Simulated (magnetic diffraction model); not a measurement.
# Which magnetic order? K2RbNiF5

Space group P4/mbm (no. 127), a = 7.2760 Å, c = 6.1470 Å.

| site | atom | x | y | z |
| --- | --- | --- | --- | --- |
| 2a | Rb | 1/2 | 1/2 | 0 |
| 2d | Ni | 0 | 1/2 | 0 |
| 4h | K | 0.8231 | 0.6769 | 1/2 |
| 2b | F | 1/2 | 1/2 | 1/2 |
| 8k | F | 0.8682 | 0.3682 | 0.2308 |

This is a made-up structure (elements placed in a structure type, unrelaxed), so the numbers test the method and describe no known phase.

Only Ni is taken to order (form factors of Ni2+); orders and moment sizes are assumed, and not adapted to the symmetry. Radiation: neutrons of λ = 1.909 Å, 1.5° to 55°; isotropic B of 0.55 Å² (Rb), 0.59 Å² (Ni), 0.57 Å² (K) and 0.93 Å² (F). The intensities are simulated: I ∝ L Σ (|F_N|² + |F_M⊥|²) for unpolarised neutrons, with F_M = 2.695 fm/μB × Σ f(s) S exp(2πi Q·r) exp(−B s²) at Q = H ± k (one set where k and −k are equivalent), only the part normal to Q counting and L = 1/(sin²θ cos θ). For a modulated order the moment at position r is S exp(−2πi k·r) + c.c., with S = m/2 for a sine wave of amplitude m and S = m(u + iv)/2 for moments turning in a plane, u and v being orthogonal unit vectors in it; the phase factor of the sum at Q = H + k is then exp(2πi H·r). Form factors are spin-only for 3d ions and dipole or tabulated for f ions, scattering lengths are Sears's of 1992, and absorption is left out. A label names one of the reflections at its angle. The strongest nuclear line in the range is 100, and lines under 0.2 are left out.

Above the ordering temperature:

```
2θ (°)    index      I
 17.87  (0 0 1)   10.4
 21.38  (1 1 0)   25.0
 28.00  (1 1 1)   25.3
 30.42  (2 0 0)   40.1
 34.12  (2 1 0)   29.4
 35.50  (2 0 1)   55.4
 36.19  (0 0 2)    3.8
 38.77  (2 1 1)   19.0
 42.42  (1 1 2)   18.3
 43.56  (2 2 0)   49.2
 47.44  (2 2 1)   10.6
 47.98  (2 0 2)   51.2
 49.02  (3 1 0)   36.4
 50.58  (2 1 2)  100.0
 52.59  (3 1 1)   23.2
```

Below it (cell unchanged):

```
2θ (°)      I
  5.93   19.3
 11.88    4.7
 17.87   10.4
 21.38   25.0
 22.21    2.6
 23.90    1.0
 24.53    2.4
 28.00   25.3
 30.00    0.6
 30.42   40.1
 31.02    1.1
 32.28    1.5
 32.77    1.1
 34.12   29.4
 35.50   55.4
 36.19    3.8
 37.14    1.1
 38.77   19.0
 39.05    0.8
 42.42   18.3
 42.48    0.2
 43.25    0.7
 43.56   49.2
 44.00    0.4
 45.31    0.4
 47.44   10.6
 47.98   51.2
 48.04    0.6
 49.02   36.4
 49.42    0.6
 50.29    0.3
 50.58  100.0
 50.63    0.6
 52.59   23.2
 53.15    0.4
 53.79    0.3
```
(The table stops after 36 lines; 1 more lie at higher angle.)

**Question.** Find the propagation vector, then choose among these models:
A. moments turning in the plane of [010] and [001], 1.71 μB on Ni; signs + at (0, 1/2, 0), + at (1/2, 0, 0)
B. moments turning in the plane of [100] and [010], 1.71 μB on Ni; signs + at (0, 1/2, 0), + at (1/2, 0, 0)
C. a sine wave with moments along [100] (amplitudes given), 1.71 μB on Ni; signs + at (0, 1/2, 0), + at (1/2, 0, 0)
D. a sine wave with moments along [001] (amplitudes given), 1.71 μB on Ni; signs + at (0, 1/2, 0), + at (1/2, 0, 0)

The new lines index as (0 0 1/3) at 5.93°, (0 0 2/3) at 11.88°, (1 1 1/3) at 22.21° and (0 0 4/3) at 23.90°, that is as H ± k with k = (0 0 1/3). Satellites come in pairs about each point of the reciprocal lattice.

Magnetic intensity, observed (below minus above) and for each model:

| 2θ (°) | index | observed | A | B | C | D |
| --- | --- | --- | --- | --- | --- | --- |
| 5.93 | (0 0 1/3) | 19.3 | 9.6 | 19.3 | 9.6 | <0.2 |
| 11.88 | (0 0 2/3) | 4.7 | 2.3 | 4.7 | 2.3 | <0.2 |
| 22.21 | (1 1 1/3) | 2.6 | 3.5 | 2.6 | 1.3 | 2.2 |
| 23.90 | (0 0 4/3) | 1.0 | 0.5 | 1.0 | 0.5 | <0.2 |
| 24.53 | (1 1 2/3) | 2.4 | 2.6 | 2.4 | 1.2 | 1.4 |
| 31.02 | (2 0 1/3) | 1.1 | 1.6 | 1.1 | 0.6 | 1.0 |
| 32.28 | (1 1 4/3) | 1.5 | 1.2 | 1.5 | 0.8 | 0.4 |
| 37.14 | (1 1 5/3) | 1.1 | 0.8 | 1.1 | 0.6 | 0.2 |

Model B matches.

The structure used: k = (0 0 1/3), moments turning in the plane of [100] and [010], 1.71 μB on Ni; signs + at (0, 1/2, 0), + at (1/2, 0, 0).

[Logs are printed without paths, hosts, clocks, repeated set-up lines and the standing remarks that a program may print on its own settings, such as how far it seeks lower states.]
